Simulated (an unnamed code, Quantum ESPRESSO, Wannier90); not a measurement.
# straight chain of alternating Ag and O, spacing 1.80 Å: Wannier functions and conductance, part 2 of 5

How many channels does the wire offer, and does a small Wannier basis get them right? The wire: straight chain of alternating Ag and O, spacing 1.80 Å.

Quantum ESPRESSO 7.5 and Wannier90 3.1.0; plane-wave DFT, PBE, PseudoDojo norm-conserving pseudopotentials; cross-check by the unnamed code with PAW datasets.

So far. Step 2 (Self-consistent run): The run needed 11 iterations to bring the estimated error under 1e-07 Ry.

## Step 4: Neighbour list from wannier90 -pp

Level of this step: maximally localised Wannier functions and ballistic conductance; plane-wave DFT, PBE, PseudoDojo norm-conserving pseudopotentials (Wannier90).

The .win file sets projections and windows: states in the frozen window are kept exactly, the outer window gives room to disentangle.

wan.win

```
num_wann = 10
num_bands = 28
num_iter = 200
num_print_cycles = 20
conv_tol = 1e-8
conv_window = 5
guiding_centres = true
dis_num_iter = 1500
dis_conv_tol = 1e-8
dis_win_min = -14.5790
dis_win_max = 5.4210
dis_froz_max = -2.0790
search_shells = 120
fermi_energy = -3.5790

transport = true
transport_mode = bulk
one_dim_axis = z
dist_cutoff = 17.94
dist_cutoff_mode = one_dim
tran_win_min = -4.0
tran_win_max = 2.0
tran_energy_step = 0.02

bands_plot = true
bands_num_points = 96
begin kpoint_path
G 0.0 0.0 0.0 Z 0.0 0.0 0.5
end kpoint_path

begin projections
Ag:s;d
O:s;p
end projections

begin unit_cell_cart
ang
  8.0000000000 0.0000000000 0.0000000000
  0.0000000000 8.0000000000 0.0000000000
  0.0000000000 0.0000000000 3.6082000000
end unit_cell_cart

begin atoms_frac
  Ag 0.0000000000 0.0000000000 0.0000000000
  O  0.0000000000 0.0000000000 0.5000000000
end atoms_frac

mp_grid = 1 1 10
begin kpoints
  0.0 0.0 0.0000000000
  0.0 0.0 0.1000000000
  0.0 0.0 0.2000000000
  0.0 0.0 0.3000000000
  0.0 0.0 0.4000000000
  0.0 0.0 0.5000000000
  0.0 0.0 0.6000000000
  0.0 0.0 0.7000000000
  0.0 0.0 0.8000000000
  0.0 0.0 0.9000000000
end kpoints
```

Command:

```console
OMP_NUM_THREADS=1 wannier90.x -pp wan > wan.pp.log
```

Log:

```text
+---------------------------------------------------+
             |                                                   |
             |                   WANNIER90                       |
             |                                                   |
             +---------------------------------------------------+
             |                                                   |
             |        Welcome to the Maximally-Localized         |
             |        Generalized Wannier Functions code         |
             |                             |
             |                                                   |
             |                                                   |
             |  Wannier90 Developer Group:                       |
             |    Giovanni Pizzi    (EPFL)                       |
             |    Valerio Vitale    (Cambridge)                  |
             |    David Vanderbilt  (Rutgers University)         |
             |    Nicola Marzari    (EPFL)                       |
             |    Ivo Souza         (Universidad del Pais Vasco) |
             |    Arash A. Mostofi  (Imperial College London)    |
             |    Jonathan R. Yates (University of Oxford)       |
             |                                                   |
             |  For the full list of Wannier90 3.x authors,      |
             |  please check the code documentation and the      |
             |  README on the GitHub page of the code            |
             |                                                   |
             |                                                   |
             |  Please cite                                      |
             |                                                   |
             |  [ref] "Wannier90 as a community code:            |
             |        new features and applications",            |
             |        G. Pizzi et al., J. Phys. Cond. Matt. 32,  |
             |        165902 (2020).                             |
             |            |
             |                                                   |
             |  in any publications arising from the use of      |
             |  this code. For the method please cite            |
             |                                                   |
             |  [ref] "Maximally Localized Generalised Wannier   |
             |         Functions for Composite Energy Bands"     |
             |         N. Marzari and D. Vanderbilt              |
             |         Phys. Rev. B 56 12847 (1997)              |
             |                                                   |
             |  [ref] "Maximally Localized Wannier Functions     |
             |         for Entangled Energy Bands"               |
             |         I. Souza, N. Marzari and D. Vanderbilt    |
             |         Phys. Rev. B 65 035109 (2001)             |
             |                                                   |
             |                                                   |
             | Copyright (c) 1996-2020                           |
             |        The Wannier90 Developer Group and          |
             |        individual contributors                    |
             |                                                   |
             |      Release: 3.1.0        5th March    2020      |
             |                                                   |
             | This program is free software; you can            |
             | redistribute it and/or modify it under the terms  |
             | of the GNU General Public License as published by |
             | the Free Software Foundation; either version 2 of |
             | the License, or (at your option) any later version|
             |                                                   |
             | This program is distributed in the hope that it   |
             | will be useful, but WITHOUT ANY WARRANTY; without |
             | even the implied warranty of MERCHANTABILITY or   |
             | FITNESS FOR A PARTICULAR PURPOSE. See the GNU     |
             | General Public License for more details.          |
             |                                                   |
             | You should have received a copy of the GNU General|
             | Public License along with this program; if not,   |
             | write to the Free Software Foundation, Inc.,      |
             | 675 Mass Ave, Cambridge, MA 02139, USA.           |
             |                                                   |
             +---------------------------------------------------+
[date or host left out]
             +---------------------------------------------------+

 ******************************************************************************
 * -> Using CODATA 2006 constant values                                       *
 *    (                      *
 * -> Using Bohr value from CODATA                                            *
 ******************************************************************************

 Running in serial (with parallel executable)

                                    ------
                                    SYSTEM
                                    ------

                              Lattice Vectors (Ang)
                    a_1     8.000000   0.000000   0.000000
                    a_2     0.000000   8.000000   0.000000
                    a_3     0.000000   0.000000   3.608200

                   Unit Cell Volume:     230.92480  (Ang^3)

                        Reciprocal-Space Vectors (Ang^-1)
                    b_1     0.785398   0.000000   0.000000
                    b_2     0.000000   0.785398   0.000000
                    b_3     0.000000   0.000000   1.741363

 *----------------------------------------------------------------------------*
 |   Site       Fractional Coordinate          Cartesian Coordinate (Ang)     |
 +----------------------------------------------------------------------------+
 | Ag   1   0.00000   0.00000   0.00000   |    0.00000   0.00000   0.00000    |
 | O    1   0.00000   0.00000   0.50000   |    0.00000   0.00000   1.80410    |
 *----------------------------------------------------------------------------*
                                ------------
                                K-POINT GRID
                                ------------

             Grid size =  1 x  1 x 10      Total points =   10

 *---------------------------------- MAIN ------------------------------------*
 |  Number of Wannier Functions               :                10             |
[...]
|  Write on-site energies <0n|H|0n> to file  :                 F             |
 |  Use guiding centre to control phases      :                 T             |
 |  Use phases for initial projections        :                 F             |
 |  Iterations before starting guiding centres:                 0             |
 |  Iterations between using guiding centres  :                 1             |
 *----------------------------------------------------------------------------*
 *------------------------------- DISENTANGLE --------------------------------*
 |  Using band disentanglement                :                 T             |
 |  Total number of iterations                :              1500             |
 |  Mixing ratio                              :             0.500             |
 |  Convergence tolerence                     :         1.000E-08             |
 |  Convergence window                        :                 3             |
 *----------------------------------------------------------------------------*
 *-------------------------------- PLOTTING ----------------------------------*
 |  Plotting interpolated bandstructure       :                 T             |
 |   Number of K-path sections                :                 1             |
 |   Divisions along first K-path section     :                96             |
 |   Output format                            :           gnuplot             |
 |   Output mode                              :               s-k             |
 *----------------------------------------------------------------------------*
 |   K-space path sections:                                                   |
 |    From: G       0.000  0.000  0.000     To: Z       0.000  0.000  0.500   |
 *----------------------------------------------------------------------------*
 *------------------------------- TRANSPORT ----------------------------------*
 |  Transport mode                            :              bulk             |
 |   Hamiltonian from external files          :                 F             |
 |   System extended in                       :                 z             |
 |   Centre of the unit cell to which WF are translated (fract. coords):      |
 |                                       0.000000,    0.000000,    0.000000   |
 |  Fermi energy (eV)                         :            -3.579             |
 *----------------------------------------------------------------------------*

 *---------------------------------- K-MESH ----------------------------------*
 +----------------------------------------------------------------------------+
 |                    Distance to Nearest-Neighbour Shells                    |
 |                    ------------------------------------                    |
 |          Shell             Distance (Ang^-1)          Multiplicity         |
 |          -----             -----------------          ------------         |
 |             1                   0.174136                      2            |
 |             2                   0.348273                      2            |
 |             3                   0.522409                      2            |
 |             4                   0.696545                      2            |
 |             5                   0.785398                      4            |
 |             6                   0.804471                      8            |
 |             7                   0.859153                      8            |
 |             8                   0.870681                      2            |
 |             9                   0.943272                      8            |
 |            10                   1.044818                      2            |
 |            11                   1.049774                      8            |
 |            12                   1.110721                      4            |
 |            13                   1.124288                      8            |
 |            14                   1.164042                      8            |
 |            15                   1.172577                      8            |
 |            16                   1.218954                      2            |
[...]
|           113                   2.916201                     16            |
 |           114                   2.929846                      8            |
 |           115                   2.933247                      8            |
 |           116                   2.936784                     16            |
 |           117                   2.960317                      2            |
 |           118                   2.962624                     16            |
 |           119                   2.999417                      8            |
 |           120                   3.004604                     16            |
 +----------------------------------------------------------------------------+
 | The b-vectors are chosen automatically                                     |
 | The following shells are used:   1,  5                                     |
 +----------------------------------------------------------------------------+
 |                        Shell   # Nearest-Neighbours                        |
 |                        -----   --------------------                        |
 |                          1               2                                 |
 |                          5               4                                 |
 +----------------------------------------------------------------------------+
 | Completeness relation is fully satisfied [Eq. (B1), PRB 56, 12847 (1997)]  |
 +----------------------------------------------------------------------------+
 |                  b_k Vectors (Ang^-1) and Weights (Ang^2)                  |
 |                  ----------------------------------------                  |
 |            No.         b_k(x)      b_k(y)      b_k(z)        w_b           |
 |            ---        --------------------------------     --------        |
 |             1         0.000000    0.000000    0.174136    16.488892        |
 |             2         0.000000    0.000000   -0.174136    16.488892        |
 |             3         0.785398    0.000000    0.000000     0.810569        |
 |             4         0.000000    0.785398    0.000000     0.810569        |
 |             5         0.000000   -0.785398    0.000000     0.810569        |
 |             6        -0.785398    0.000000    0.000000     0.810569        |
 +----------------------------------------------------------------------------+
 |                           b_k Directions (Ang^-1)                          |
 |                           -----------------------                          |
 |            No.           x           y           z                         |
 |            ---        --------------------------------                     |
 |             1         0.000000    0.000000    0.174136                     |
 |             2         0.785398    0.000000    0.000000                     |
 |             3         0.000000    0.785398    0.000000                     |
 +----------------------------------------------------------------------------+

 *============================================================================*

 Starting a new Wannier90 calculation ...

 Exiting... wan.nnkp written.
```

Hardware: 1 MPI rank of Arm Neoverse N1, shared host.

## Step 5: Overlaps and projections

pw2wannier90.x computes the overlaps between neighbouring k-points and the projections.

wan.p2w.in

```
&inputpp
  prefix = 'nscf'
  outdir = './out'
  seedname = 'wan'
  write_mmn = .true.
  write_amn = .true.
  write_unk = .false.
/
```

Command:

```console
OMP_NUM_THREADS=1 mpirun -n 2 pw2wannier90.x -in wan.p2w.in > wan.p2w.out
```

Log:

```text
[banner, memory and clock lines left out]
Program PW2WANNIER v.7.5 starts

          URL

     Reading nscf_save data

     ./out/nscf.save/

     IMPORTANT: XC functional enforced from input :
     Exchange-correlation= PBE
                           (   1   4   3   4   0   0   0)
     Any further DFT definition will be discarded
     Please, verify this is what you really want

     Reading collected, re-writing distributed wavefunctions

      Spin CASE ( default = unpolarized )

  Wannier mode is: standalone

  -----------------
  *** Reading nnkp
  -----------------

  Checking info from wannier.nnkp file

  - Real lattice is ok
  - Reciprocal lattice is ok
  - K-points are ok
  - Number of wannier functions is ok ( 10)
  - All guiding functions are given

  Projections:
    0.000000    0.000000    0.000000  0  1  1    1.000000
    0.000000    0.000000    0.000000  2  1  1    1.000000
    0.000000    0.000000    0.000000  2  2  1    1.000000
    0.000000    0.000000    0.000000  2  3  1    1.000000
    0.000000    0.000000    0.000000  2  4  1    1.000000
    0.000000    0.000000    0.000000  2  5  1    1.000000
    0.000000    0.000000    0.225513  0  1  1    1.000000
    0.000000    0.000000    0.225513  1  1  1    1.000000
    0.000000    0.000000    0.225513  1  2  1    1.000000
    0.000000    0.000000    0.225513  1  3  1    1.000000

  Reading data about k-point neighbours

  All neighbours are found

  Opening pp-files

  *** Compute  A projections

  Number of local k points =       10
       1       2       3       4       5       6       7       8       9      10
  AMN calculated

  ---------------
  *** Compute  M
  ---------------

  Number of local k points =       10
       1       2       3       4       5       6       7       8       9      10
  MMN calculated

  *** Orbital terms are not computed

  *** SHC terms are not computed

  ----------------
  *** Write bands
  ----------------

  *** Plot info is not printed

  *** Parity info is not printed

  ------------
  *** Stop pp
  ------------

     Internal routines:
```

(Part 2 of 5 ends here.)

[Logs are printed without paths, hosts, clocks, repeated set-up lines and the standing remarks that a program may print on its own settings, such as how far it seeks lower states.]

[Hosts, paths, dates, database ids (printed as entryN), source tags and the programs' standing remarks are cut or masked in the printed files.]

[Maps of the electrostatic potential energy from the unnamed code leave out the sawtooth potential of an applied field or a dipole correction, so their vacuum need not be flat; planar profiles and work functions include it.]
